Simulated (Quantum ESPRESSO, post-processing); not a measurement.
# 1T-ZrSSe, 1 layer: a series in the field along the normal, part 4 of 4

Aim: how the results for 1T-ZrSSe, 1 layer change with the field along the normal.

Quantum ESPRESSO 7.5; plane-wave DFT, PBE, PseudoDojo fully relativistic norm-conserving pseudopotentials.

So far. Step 2 (Variable-cell relaxation of the reference):  The last row is no step: it is a fresh SCF in the final cell with a new plane-wave basis, +0 meV from the row before. Step 5 (Band structure, 0 V/Å): Along this path the valence top lies at Γ and the conduction bottom at M.

**7. Ground state, 0.3 V/Å**

The input, m5.scf.in:

```
&control
  prefix = 'm5.scf'
  outdir = './out'
  pseudo_dir = './pseudo'
  calculation = 'scf'
  tprnfor = .true.
  tefield = .true.
  dipfield = .true.
/
&system
  ibrav = 0
  nat = 3
  ntyp = 3
  ecutwfc = 78
  ecutrho = 312
  occupations = 'smearing'
  smearing = 'fd'
  degauss = 0.002
  edir = 3
  emaxpos = 0.97
  eopreg = 0.04
  eamp = 0.00583407
  noncolin = .true.
  lspinorb = .true.
  nbnd = 40
/
&electrons
  conv_thr = 1e-09
  mixing_beta = 0.4
  electron_maxstep = 120
  mixing_mode = 'plain'
  startingpot = 'file'
/
ATOMIC_SPECIES
  Se  78.9710  Se.dojo-fr-pbe-0.4-standard.upf
  Zr  91.2240  Zr.dojo-fr-pbe-0.4-standard.upf
  S   32.0600  S.dojo-fr-pbe-0.4-standard.upf
CELL_PARAMETERS angstrom
  3.70096212500000 0.00000000000000 0.00000000000000
  -1.85048106300000 3.20512721900000 0.00000000000000
  0.00000000000000 0.00000000000000 20.30225778000000
ATOMIC_POSITIONS crystal
  Se  0.666666666700 0.333333333300 0.424920278500
  Zr  0.000000000000 0.000000000000 0.506104437700
  S   0.333333333300 0.666666666700 0.575060904100
K_POINTS automatic
  6 6 1 0 0 0
```

The run is started by

```
$ cp -r out/m0.scf.save out/m5.scf.save
$ OMP_NUM_THREADS=1 mpirun -n 4 pw.x -nk 2 -in m5.scf.in > m5.scf.out
```

What it wrote:

```text
[banner, memory and clock lines left out]
Program PWSCF v.7.5 starts
[...]
number of electrons       =        34.00
     number of Kohn-Sham states=           40
     kinetic-energy cutoff     =      78.0000  Ry
     charge density cutoff     =     312.0000  Ry
[...]
number of k points=    20  Fermi-Dirac smearing, width (Ry)=  0.0020
[...]
Dense  grid:   151211 G-vectors     FFT dimensions: (  40,  40, 216)
     The initial density is read from file :
[...]
Starting wfcs are   46 randomized atomic wfcs
[...]
estimated scf accuracy    <       0.07055448 Ry
[...]
estimated scf accuracy    <       0.61595753 Ry
[...]
estimated scf accuracy    <       0.00232887 Ry
[...]
estimated scf accuracy    <       0.00054130 Ry
[...]
estimated scf accuracy    <       0.00001930 Ry
[...]
estimated scf accuracy    <       0.00000875 Ry
[...]
estimated scf accuracy    <       0.00000715 Ry
[...]
estimated scf accuracy    <       0.00000080 Ry
[...]
estimated scf accuracy    <       0.00000059 Ry
[...]
estimated scf accuracy    <       0.00000014 Ry
[...]
Computed dipole along edir(3) :
        Dipole                0.1923 Ry au,          0.4888 Debye
        Dipole field          0.0015 Ry au,
        E field amplitude [Ha a.u.]:  5.8341E-03
        Potential amp.        0.3202 Ry
        Total length         36.8311 bohr
[...]
the Fermi energy is    -1.1654 ev
!    total energy              =    -366.06188812 Ry
     estimated scf accuracy    <          5.0E-10 Ry
     smearing contrib. (-TS)   =      -0.00000035 Ry
     internal energy E=F+TS    =    -366.06188777 Ry
[...]
one-electron contribution =   -1514.24062765 Ry
     hartree contribution      =     753.94299351 Ry
     xc contribution           =     -74.81221155 Ry
     ewald contribution        =     469.04991580 Ry
     electric field correction =      -0.00195788 Ry
     convergence has been achieved in  11 iterations
[...]
Total force =     0.005746     Total SCF correction =     0.000075
[...]
```

It took 3 min on 4 MPI ranks of Arm Neoverse V1, shared host; peak memory 1.4 GiB.

Read from the output:

```
free energy                          : -4980.5257 eV
Fermi energy                         : -1.165 eV
dipole along the normal              : 0.1018 e·Å
valence top, on the run's zero       : -1.405 eV
conduction bottom, on the run's zero : -0.8961 eV
gap by band count                    : 0.5086 eV
```

**8. SCF with pw.x, 0.4 V/Å**

m6.scf.in is the input of step 7 with these lines changed:

```diff
@@ -1,3 +1,3 @@
 &control
-  prefix = 'm5.scf'
+  prefix = 'm6.scf'
   outdir = './out'
@@ -21,3 +21,3 @@
   eopreg = 0.04
-  eamp = 0.00583407
+  eamp = 0.00777876
   noncolin = .true.
```

The run is started by

```
$ cp -r out/m0.scf.save out/m6.scf.save
$ OMP_NUM_THREADS=1 mpirun -n 4 pw.x -nk 2 -in m6.scf.in > m6.scf.out
```

What it wrote:

```text
[banner, memory and clock lines left out]
Program PWSCF v.7.5 starts
[...]
number of electrons       =        34.00
     number of Kohn-Sham states=           40
     kinetic-energy cutoff     =      78.0000  Ry
     charge density cutoff     =     312.0000  Ry
[...]
number of k points=    20  Fermi-Dirac smearing, width (Ry)=  0.0020
[...]
Dense  grid:   151211 G-vectors     FFT dimensions: (  40,  40, 216)
     The initial density is read from file :
[...]
Starting wfcs are   46 randomized atomic wfcs
[...]
estimated scf accuracy    <       0.12432389 Ry
[...]
estimated scf accuracy    <       1.15771742 Ry
[...]
estimated scf accuracy    <       0.00604718 Ry
[...]
estimated scf accuracy    <       0.00163732 Ry
[...]
estimated scf accuracy    <       0.00013499 Ry
[...]
estimated scf accuracy    <       0.00001469 Ry
[...]
estimated scf accuracy    <       0.00002012 Ry
[...]
estimated scf accuracy    <       0.00000146 Ry
[...]
estimated scf accuracy    <       0.00000215 Ry
[...]
estimated scf accuracy    <       0.00000021 Ry
[...]
estimated scf accuracy    <          5.1E-09 Ry
[...]
estimated scf accuracy    <          2.7E-09 Ry
[...]
Computed dipole along edir(3) :
        Dipole                0.2543 Ry au,          0.6464 Debye
        Dipole field          0.0020 Ry au,
        E field amplitude [Ha a.u.]:  7.7788E-03
        Potential amp.        0.4281 Ry
        Total length         36.8311 bohr
[...]
the Fermi energy is    -1.1575 ev
!    total energy              =    -366.06275670 Ry
     estimated scf accuracy    <          2.1E-11 Ry
     smearing contrib. (-TS)   =      -0.00000032 Ry
     internal energy E=F+TS    =    -366.06275638 Ry
[...]
one-electron contribution =   -1514.29401973 Ry
     hartree contribution      =     753.99661528 Ry
     xc contribution           =     -74.81181119 Ry
     ewald contribution        =     469.04991580 Ry
     electric field correction =      -0.00345654 Ry
     convergence has been achieved in  13 iterations
[...]
Total force =     0.006969     Total SCF correction =     0.000015
[...]
```

Run time: 3.6 min. Hardware: 4 MPI ranks; peak memory 1.4 GiB; 14 min of CPU time.

Numbers from this step:

| Quantity | Value |
| --- | --- |
| free energy | -4980.5375 eV |
| Fermi energy | -1.157 eV |
| dipole along the normal | 0.1346 e·Å |
| valence top, on the run's zero | -1.399 eV |
| conduction bottom, on the run's zero | -0.8857 eV |
| gap by band count | 0.5136 eV |

**9. The series side by side**

The series in one table, energies over the lowest:

| the field along the normal | dipole (e Å) | gap along the path (eV) | upper vacuum line at the top atoms, over the zero (eV) | lower vacuum line at the bottom atoms, over the zero (eV) | energy (eV) |
| --- | --- | --- | --- | --- | --- |
| -0.2 V/Å | -0.06198 | 0.4845 | 5.815 | 5.48 | 0.0217 |
| -0.1 V/Å | -0.02925 | 0.4892 | 5.725 | 5.584 | 0.0263 |
| 0 V/Å | 0.003456 | 0.4941 | 5.636 | 5.689 | 0.0276 |
| 0.1 V/Å | 0.03621 | 0.4987 | 5.548 | 5.796 | 0.0256 |
| 0.2 V/Å | 0.06897 | 0.5037 | 5.461 | 5.904 | 0.0204 |
| 0.3 V/Å | 0.1018 | 0.5087 | 5.375 | 6.013 | 0.0118 |
| 0.4 V/Å | 0.1346 | 0.5136 | 5.29 | 6.124 | 0.0000 |

**10. The arithmetic**

4πα/A = 180.95 × 0.3273 e Å²/V / 11.862 Å² = 4.99 Å.

In linear response the energy changes by −(p₀ + p)E/2: at 0.2 V/Å, −(0.0035 + 0.0690) × 0.2/2 = -0.0072 eV; the runs give -0.0072 eV.

**11. Summary of results**

| Quantity | Value |
| --- | --- |
| 4πα/A from the weak fields | 4.99 Å |
| gap along the path, at -0.2 V/Å and at 0.4 V/Å | 0.48, 0.51 eV |
| upper vacuum line at the top atoms, over the zero, at -0.2 V/Å and at 0.4 V/Å | 5.82, 5.29 eV |
| lower vacuum line at the bottom atoms, over the zero, at -0.2 V/Å and at 0.4 V/Å | 5.48, 6.12 eV |

What this shows: The series holds 7 members; 4πα/A from the weak fields: 4.99 Å (PBE, PseudoDojo fully relativistic norm-conserving). The strongest fields leave the weak-field line by 0.2 % of the induced dipole. From -0.2 V/Å to 0.4 V/Å the gap along the path rises from 0.48 to 0.51 eV. From -0.2 V/Å to 0.4 V/Å the upper vacuum line at the top atoms, over the zero falls from 5.82 to 5.29 eV. From -0.2 V/Å to 0.4 V/Å the lower vacuum line at the bottom atoms, over the zero rises from 5.48 to 6.12 eV. Ions are held; semilocal gaps are too small; in strong fields empty levels can belong to the vacuum.

[Logs are printed without paths, hosts, clocks, repeated set-up lines and the standing remarks that a program may print on its own settings, such as how far it seeks lower states.]

[Hosts, paths, dates, database ids (printed as entryN), source tags and the programs' standing remarks are cut or masked in the printed files.]

[Maps of the electrostatic potential energy from the unnamed code leave out the sawtooth potential of an applied field or a dipole correction, so their vacuum need not be flat; planar profiles and work functions include it.]
